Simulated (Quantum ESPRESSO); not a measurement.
# Easy axis of FeCo (c/a = 1.170) with Quantum ESPRESSO

Wanted: the anisotropy energy of FeCo (c/a = 1.170) and its cost.

Main program and level: Quantum ESPRESSO 7.5; PBE; plane waves with PseudoDojo 0.4.1 SR PBE standard potentials, then spin–orbit coupling on the fully relativistic files of the same set.

## (1) Set-up

The structure is tetragonal, space group P4/mmm (No. 123). The conventional cell has a = 2.711 Å, b = 2.711 Å, c = 3.172 Å, α = 90.00°, β = 90.00°, γ = 90.00°. Fe has 8 Co at 2.49 Å and 4 Fe at 2.71 Å nearest. Co has 8 Fe at 2.49 Å and 4 Co at 2.71 Å nearest. Farther neighbours are not listed.

The lattice constants were typed from memory of published values and not checked against a source; the cell is strained from them at fixed volume.

## (2) Collinear run on scalar-relativistic files

pw.in

```
&CONTROL
  calculation = 'scf'
  prefix = 'pwscf'
  outdir = './tmp'
  pseudo_dir = './pseudo'
  disk_io = 'low'
/
&SYSTEM
  ibrav = 0
  celldm(1) = 8
  nat = 2
  ntyp = 2
  ecutwfc = 82
  nbnd = 26
  occupations = 'smearing'
  smearing = 'fd'
  degauss = 0.00367493
  nspin = 2
  starting_magnetization(1) = 0.175
  starting_magnetization(2) = 0.1176
/
&ELECTRONS
  conv_thr = 4d-11
  electron_maxstep = 150
  mixing_beta = 0.3
/
ATOMIC_SPECIES
Fe     55.8450 Fe.upf
Co     58.9332 Co.upf
CELL_PARAMETERS alat
   0.6404577106064    0.0000000000000    0.0000000000000
   0.0000000000000    0.6404577106064    0.0000000000000
   0.0000000000000    0.0000000000000    0.7493356985713
ATOMIC_POSITIONS crystal
Fe      0.0000000000    0.0000000000    0.0000000000
Co      0.5000000000    0.5000000000    0.5000000000
K_POINTS automatic
10 10 10 0 0 0
```

The run is started by

```
> OMP_NUM_THREADS=1 mpirun -n 4 pw.x -nk 4 -in pw.in > pw.out
```

The program printed:

```text
Program PWSCF v.7.5 starts

     Message from routine setup:
     using ibrav=0 with symmetry is DISCOURAGED, use correct ibrav instead

     K-points division:     npool     =       4
     Subspace diagonalization in iterative solution of the eigenvalue problem:

     G-vector sticks info
     --------------------
     sticks:   dense  smooth     PW     G-vecs:    dense   smooth      PW
     Sum         681     681    213                15763    15763    2711

     Using Slab Decomposition

     bravais-lattice index     =            0
     lattice parameter (alat)  =       8.0000  a.u.
     unit-cell volume          =     157.3719 (a.u.)^3
     number of atoms/cell      =            2
     number of atomic types    =            2
     number of electrons       =        33.00
     number of Kohn-Sham states=           26
     kinetic-energy cutoff     =      82.0000  Ry
     charge density cutoff     =     328.0000  Ry
     scf convergence threshold =      4.0E-11
     mixing beta               =       0.3000
     number of iterations used =            8  plain     mixing
     Exchange-correlation= PBE
                           (   1   4   3   4   0   0   0)

     celldm(1)=   8.000000  celldm(2)=   0.000000  celldm(3)=   0.000000
     celldm(4)=   0.000000  celldm(5)=   0.000000  celldm(6)=   0.000000

     crystal axes: (cart. coord. in units of alat)
               a(1) = (   0.640458   0.000000   0.000000 )
               a(2) = (   0.000000   0.640458   0.000000 )
               a(3) = (   0.000000   0.000000   0.749336 )

     reciprocal axes: (cart. coord. in units 2 pi/alat)
               b(1) = (  1.561383  0.000000  0.000000 )
               b(2) = (  0.000000  1.561383  0.000000 )
               b(3) = (  0.000000  0.000000  1.334515 )

     PseudoPot. # 1 for Fe read from file:
     Fe.upf
     Pseudo is Norm-conserving + core correction, Zval = 16.0
     Generated using ONCVPSP code by D. R. Hamann
     Using radial grid of 1426 points,  6 beta functions with:
                l(1) =   0
                l(2) =   0
                l(3) =   1
                l(4) =   1
                l(5) =   2
                l(6) =   2

     PseudoPot. # 2 for Co read from file:
     Co.upf
     Pseudo is Norm-conserving + core correction, Zval = 17.0
     Generated using ONCVPSP code by D. R. Hamann
     Using radial grid of 1388 points,  6 beta functions with:
                l(1) =   0
                l(2) =   0
                l(3) =   1
                l(4) =   1
                l(5) =   2
                l(6) =   2

     atomic species   valence    mass     pseudopotential
     Fe               16.00    55.84500     Fe( 1.00)
     Co               17.00    58.93320     Co( 1.00)

     Starting magnetic structure
     atomic species   magnetization
     Fe              0.175
     Co              0.118

     16 Sym. Ops., with inversion, found

   Cartesian axes

     site n.     atom                  positions (alat units)
         1        Fe     tau(   1) = (   0.0000000   0.0000000   0.0000000  )
         2        Co     tau(   2) = (   0.3202289   0.3202289   0.3746678  )

     number of k points=   126  Fermi-Dirac smearing, width (Ry)=  0.0037

     Number of k-points >= 100: set verbosity='high' to print them.

     Dense  grid:    15763 G-vectors     FFT dimensions: (  30,  30,  36)

     Generating pointlists ...
     new r_m :   0.2425 (alat units)  1.9396 (a.u.) for type    1
     new r_m :   0.2425 (alat units)  1.9396 (a.u.) for type    2

     Initial potential from superposition of free atoms

     starting charge      32.9993, renormalised to      33.0000
     Starting wfcs are   20 randomized atomic wfcs +    6 random wfcs

     Self-consistent Calculation

     iteration #  1     ecut=    82.00 Ry     beta= 0.30
     Davidson diagonalization with overlap
     ethr =  1.00E-02,  avg # of iterations =  3.6

     Threshold (ethr) on eigenvalues was too large:
     Diagonalizing with lowered threshold

     Davidson diagonalization with overlap
     ethr =  4.84E-04,  avg # of iterations =  1.2

     total energy              =    -556.68744265 Ry
     estimated scf accuracy    <       0.15964592 Ry

     total magnetization       =     4.36 Bohr mag/cell
     absolute magnetization    =     4.41 Bohr mag/cell

     iteration #  2     ecut=    82.00 Ry     beta= 0.30
     Davidson diagonalization with overlap
     ethr =  4.84E-04,  avg # of iterations =  1.6

     total energy              =    -556.60968446 Ry
     estimated scf accuracy    <       2.59829388 Ry

     total magnetization       =     4.32 Bohr mag/cell
     absolute magnetization    =     4.39 Bohr mag/cell

     iteration #  3     ecut=    82.00 Ry     beta= 0.30
     Davidson diagonalization with overlap
     ethr =  4.84E-04,  avg # of iterations =  1.2

     total energy              =    -556.74732492 Ry
     estimated scf accuracy    <       0.02653646 Ry

     total magnetization       =     4.36 Bohr mag/cell
     absolute magnetization    =     4.45 Bohr mag/cell

     [... further iterations left out ...]

     iteration # 12     ecut=    82.00 Ry     beta= 0.30
     Davidson diagonalization with overlap
     ethr =  2.46E-10,  avg # of iterations =  1.1

     total energy              =    -556.75528677 Ry
     estimated scf accuracy    <          4.5E-09 Ry

     total magnetization       =     4.44 Bohr mag/cell
     absolute magnetization    =     4.76 Bohr mag/cell

     iteration # 13     ecut=    82.00 Ry     beta= 0.30
     Davidson diagonalization with overlap
     ethr =  1.36E-11,  avg # of iterations =  2.0

     total energy              =    -556.75528678 Ry
     estimated scf accuracy    <          6.4E-10 Ry

     total magnetization       =     4.44 Bohr mag/cell
     absolute magnetization    =     4.76 Bohr mag/cell

     iteration # 14     ecut=    82.00 Ry     beta= 0.30
     Davidson diagonalization with overlap
     ethr =  1.95E-12,  avg # of iterations =  1.6

     total energy              =    -556.75528678 Ry
     estimated scf accuracy    <          8.1E-11 Ry

     total magnetization       =     4.44 Bohr mag/cell
     absolute magnetization    =     4.76 Bohr mag/cell

     iteration # 15     ecut=    82.00 Ry     beta= 0.30
     Davidson diagonalization with overlap
     ethr =  2.44E-13,  avg # of iterations =  1.2

     Magnetic moment per site  (integrated on atomic sphere of radius R)
     atom   1 (R=0.242)  charge= 14.3847  magn=  2.8243
     atom   2 (R=0.242)  charge= 15.5836  magn=  1.7488

     End of self-consistent calculation

     Number of k-points >= 100: set verbosity='high' to print the bands.

     the Fermi energy is    18.2076 ev

!    total energy              =    -556.75528678 Ry
     estimated scf accuracy    <          2.5E-11 Ry
     smearing contrib. (-TS)   =      -0.00109890 Ry
     internal energy E=F+TS    =    -556.75418787 Ry

     The total energy is F=E-TS. E is the sum of the following terms:
     one-electron contribution =    -238.25443497 Ry
     hartree contribution      =     140.30643250 Ry
     xc contribution           =     -91.65028220 Ry
     ewald contribution        =    -367.15590321 Ry

     total magnetization       =     4.44 Bohr mag/cell
     absolute magnetization    =     4.76 Bohr mag/cell

     convergence has been achieved in  15 iterations

=------------------------------------------------------------------------------=
   JOB DONE.
=------------------------------------------------------------------------------=
```

Run time: 57 s. Hardware: 4 MPI ranks of Arm Neoverse V1, shared host; peak memory 0.42 GiB.

Spin moment in the atom's sphere by atom:

| atom | spin moment in the atom's sphere (μB) |
| --- | --- |
| Fe1 | 2.82 |
| Co2 | 1.75 |

Numbers from this step:

| Quantity | Value |
| --- | --- |
| smearing term TS | 0.01495 eV |
| magnetization | 4.439 μB |
| absolute magnetization | 4.761 μB |
| final state | ferromagnetic |

## (3) One pass along [001] on 10×10×10

Each pass runs in a folder of its own that holds a copy of a collinear save from that input. The collinear spin density is turned to the axis, and its potential is diagonalised once with spin–orbit coupling on fully relativistic PseudoDojo files; the sums over occupied states, with the smearing term, are then compared.

pass.in

```
&CONTROL
  calculation = 'nscf'
  prefix = 'pwscf'
  outdir = './tmp'
  pseudo_dir = './pseudo_fr'
  disk_io = 'nowf'
/
&SYSTEM
  ibrav = 0
  celldm(1) = 8
  nat = 2
  ntyp = 2
  ecutwfc = 82
  nbnd = 48
  occupations = 'smearing'
  smearing = 'fd'
  degauss = 0.00367493
  noncolin = .true.
  lspinorb = .true.
  lforcet = .true.
  starting_magnetization(1) = 0.175
  angle1(1) = 0
  angle2(1) = 0
  starting_magnetization(2) = 0.1176
  angle1(2) = 0
  angle2(2) = 0
/
&ELECTRONS
  conv_thr = 4d-11
  electron_maxstep = 150
  mixing_beta = 0.3
  startingpot = 'file'
  startingwfc = 'random'
  diago_thr_init = 1d-09
  diago_full_acc = .true.
/
ATOMIC_SPECIES
Fe     55.8450 Fe.upf
Co     58.9332 Co.upf
CELL_PARAMETERS alat
   0.6404577106064    0.0000000000000    0.0000000000000
   0.0000000000000    0.6404577106064    0.0000000000000
   0.0000000000000    0.0000000000000    0.7493356985713
ATOMIC_POSITIONS crystal
Fe      0.0000000000    0.0000000000    0.0000000000
Co      0.5000000000    0.5000000000    0.5000000000
K_POINTS automatic
10 10 10 0 0 0
```

The run is started by

```
> OMP_NUM_THREADS=1 mpirun -n 4 pw.x -nk 4 -in pass.in > pass.out
```

The program printed:

```text
[banner, memory and clock lines left out]
Program PWSCF v.7.5 starts

     Fixed quantization axis for GGA:     0.000000    0.000000    1.000000
     Message from routine setup:
     using ibrav=0 with symmetry is DISCOURAGED, use correct ibrav instead

     bravais-lattice index     =            0
     lattice parameter (alat)  =       8.0000  a.u.
     unit-cell volume          =     157.3719 (a.u.)^3
     number of atoms/cell      =            2
     number of atomic types    =            2
     number of electrons       =        33.00
     number of Kohn-Sham states=           48
     kinetic-energy cutoff     =      82.0000  Ry
     charge density cutoff     =     328.0000  Ry
     Exchange-correlation= PBE
                           (   1   4   3   4   0   0   0)
     Noncollinear calculation with spin-orbit

     [... lines left out ...]
     PseudoPot. # 1 for Fe read from file:
     Fe.upf
     Pseudo is Norm-conserving + core correction, Zval = 16.0

     PseudoPot. # 2 for Co read from file:
     Co.upf
     Pseudo is Norm-conserving + core correction, Zval = 17.0

     atomic species   valence    mass     pseudopotential
     Fe               16.00    55.84500     Fe( 1.00)
     Co               17.00    58.93320     Co( 1.00)

     16 Sym. Ops., with inversion, found

   Cartesian axes

     site n.     atom                  positions (alat units)
         1        Fe     tau(   1) = (   0.0000000   0.0000000   0.0000000  )
         2        Co     tau(   2) = (   0.3202289   0.3202289   0.3746678  )

     number of k points=   126  Fermi-Dirac smearing, width (Ry)=  0.0037

     Number of k-points >= 100: set verbosity='high' to print them.

     Dense  grid:    15763 G-vectors     FFT dimensions: (  30,  30,  36)

     Generating pointlists ...
     new r_m :   0.2425 (alat units)  1.9396 (a.u.) for type    1
     new r_m :   0.2425 (alat units)  1.9396 (a.u.) for type    2
     Message from routine read_rhog:
     some spin components not found

 -----------
Spin angles Theta, Phi (degree) =   0.0000  0.0000
 -----------

     The potential is recalculated from file :
     [... lines left out ...]
     Starting wfcs are random

     Band Structure Calculation
     Davidson diagonalization with overlap

     ethr =  1.00E-09,  avg # of iterations = 28.2

     End of band structure calculation

     Number of k-points >= 100: set verbosity='high' to print the bands.

     the Fermi energy is    18.2274 ev
     (compare with:    18.2076 eV, computed in scf)
```

Run time: 71 s. Hardware: 4 MPI ranks; peak memory 0.27 GiB.

## (4) One pass along [100] on 10×10×10

Edit pass.in of step 3 so:

```diff
@@ -21,6 +21,6 @@
   starting_magnetization(1) = 0.175
-  angle1(1) = 0
+  angle1(1) = 90
   angle2(1) = 0
   starting_magnetization(2) = 0.1176
-  angle1(2) = 0
+  angle1(2) = 90
   angle2(2) = 0
```

The program printed:

```text
     [... lines left out ...]
Program PWSCF v.7.5 starts
     [... lines left out ...]
     number of atoms/cell      =            2
     [... lines left out ...]
     number of electrons       =        33.00
     number of Kohn-Sham states=           48
     kinetic-energy cutoff     =      82.0000  Ry
     charge density cutoff     =     328.0000  Ry
     [... lines left out ...]
     Noncollinear calculation with spin-orbit
     [... lines left out ...]
      8 Sym. Ops., with inversion, found
     [... lines left out ...]
     number of k points=   216  Fermi-Dirac smearing, width (Ry)=  0.0037
     [... lines left out ...]
Spin angles Theta, Phi (degree) =  90.0000  0.0000
     [... lines left out ...]
     the Fermi energy is    18.2268 ev
     (compare with:    18.2076 eV, computed in scf)
```

The job ended after 2 min (4 MPI ranks; peak memory 0.27 GiB; 7.9 min of CPU time).

## (5) One pass along [001] on 14×14×14

Edit pass.in of step 4 so:

```diff
@@ -21,6 +21,6 @@
   starting_magnetization(1) = 0.175
-  angle1(1) = 90
+  angle1(1) = 0
   angle2(1) = 0
   starting_magnetization(2) = 0.1176
-  angle1(2) = 90
+  angle1(2) = 0
   angle2(2) = 0
@@ -47,2 +47,2 @@
 K_POINTS automatic
-10 10 10 0 0 0
+14 14 14 0 0 0
```

The program printed:

```text
     [... lines left out ...]
Program PWSCF v.7.5 starts
     [... lines left out ...]
     number of atoms/cell      =            2
     [... lines left out ...]
     number of electrons       =        33.00
     number of Kohn-Sham states=           48
     kinetic-energy cutoff     =      82.0000  Ry
     charge density cutoff     =     328.0000  Ry
     [... lines left out ...]
     Noncollinear calculation with spin-orbit
     [... lines left out ...]
     16 Sym. Ops., with inversion, found
     [... lines left out ...]
     number of k points=   288  Fermi-Dirac smearing, width (Ry)=  0.0037
     [... lines left out ...]
Spin angles Theta, Phi (degree) =   0.0000  0.0000
     [... lines left out ...]
     the Fermi energy is    18.2137 ev
     (compare with:    18.2076 eV, computed in scf)
```

It took 2.7 min on 4 MPI ranks; peak memory 0.27 GiB.

## (6) One pass along [100] on 14×14×14

Edit pass.in of step 5 so:

```diff
@@ -21,6 +21,6 @@
   starting_magnetization(1) = 0.175
-  angle1(1) = 0
+  angle1(1) = 90
   angle2(1) = 0
   starting_magnetization(2) = 0.1176
-  angle1(2) = 0
+  angle1(2) = 90
   angle2(2) = 0
```

The program printed:

```text
     [... lines left out ...]
Program PWSCF v.7.5 starts
     [... lines left out ...]
     number of atoms/cell      =            2
     [... lines left out ...]
     number of electrons       =        33.00
     number of Kohn-Sham states=           48
     kinetic-energy cutoff     =      82.0000  Ry
     charge density cutoff     =     328.0000  Ry
     [... lines left out ...]
     Noncollinear calculation with spin-orbit
     [... lines left out ...]
      8 Sym. Ops., with inversion, found
     [... lines left out ...]
     number of k points=   512  Fermi-Dirac smearing, width (Ry)=  0.0037
     [... lines left out ...]
Spin angles Theta, Phi (degree) =  90.0000  0.0000
     [... lines left out ...]
     the Fermi energy is    18.2131 ev
     (compare with:    18.2076 eV, computed in scf)
```

The job ended after 4.7 min (4 MPI ranks; peak memory 0.27 GiB; 19 min of CPU time).

## (7) The smearing term

The sum of energies times occupations is what pw.x prints as eband (for fewer than 100 k points). With Fermi–Dirac smearing the quantity to compare holds −TS as well, computed here from the energies and weights in the run's XML file (meV a cell, from the first axis, mesh 14×14×14):

| axis | plain sum | −TS | free energy |
| --- | --- | --- | --- |
| [001] | 0.0000 | 0.0000 | 0.0000 |
| [100] | 0.3863 | -0.0067 | 0.3796 |

## (8) Side by side

A pass yields neither state nor moment: for the force theorem these columns are the collinear run's. Anisotropy, by row:

| way | mesh | axis | state | energy less the first axis' (meV a primitive cell) | largest spin moment (μB) | CPU time (s) |
| --- | --- | --- | --- | --- | --- | --- |
| force theorem | 10x10x10 | [001] | ferromagnetic | 0 | 2.824 | 284.8 |
| force theorem | 10x10x10 | [100] | ferromagnetic | 0.3639 | 2.824 | 476.5 |
| force theorem | 14x14x14 | [001] | ferromagnetic | 0 | 2.824 | 645.2 |
| force theorem | 14x14x14 | [100] | ferromagnetic | 0.3796 | 2.824 | 1123 |

## (9) Results

- state: ferromagnetic
- largest spin moment: 2.82 μB
- easy axis of those tried, on this mesh: [001]
- energy along [100] less [001] (force theorem): 0.380 meV a primitive cell, 2.6 MJ/m³

On 14×14×14 the smearing term changes the differences by under a twentieth of the largest. On this mesh the moments prefer [001] among the axes tried. By the force theorem the difference for the second axis goes 0.36 meV on 10×10×10 and 0.38 meV on 14×14×14, settled within a tenth between the last two meshes. Shape anisotropy is not included. The moments were started parallel in the primitive cell; if the crystal orders otherwise, its anisotropy is another. The cutoff lies under the 96 Ry that these files are usually run at.

[Logs and program files are shortened in this print: banners, set-up blocks, solver, clock and traceback lines can be left out without a mark of their own.]

[Logs are printed without paths, hosts, clocks, repeated set-up lines and the standing remarks that a program may print on its own settings, such as how far it seeks lower states.]

[Hosts, paths, dates, database ids (printed as entryN), source tags and the programs' standing remarks are cut or masked in the printed files.]

[Where a cell is said to come from a database of computed structures, the database is the Materials Project.]
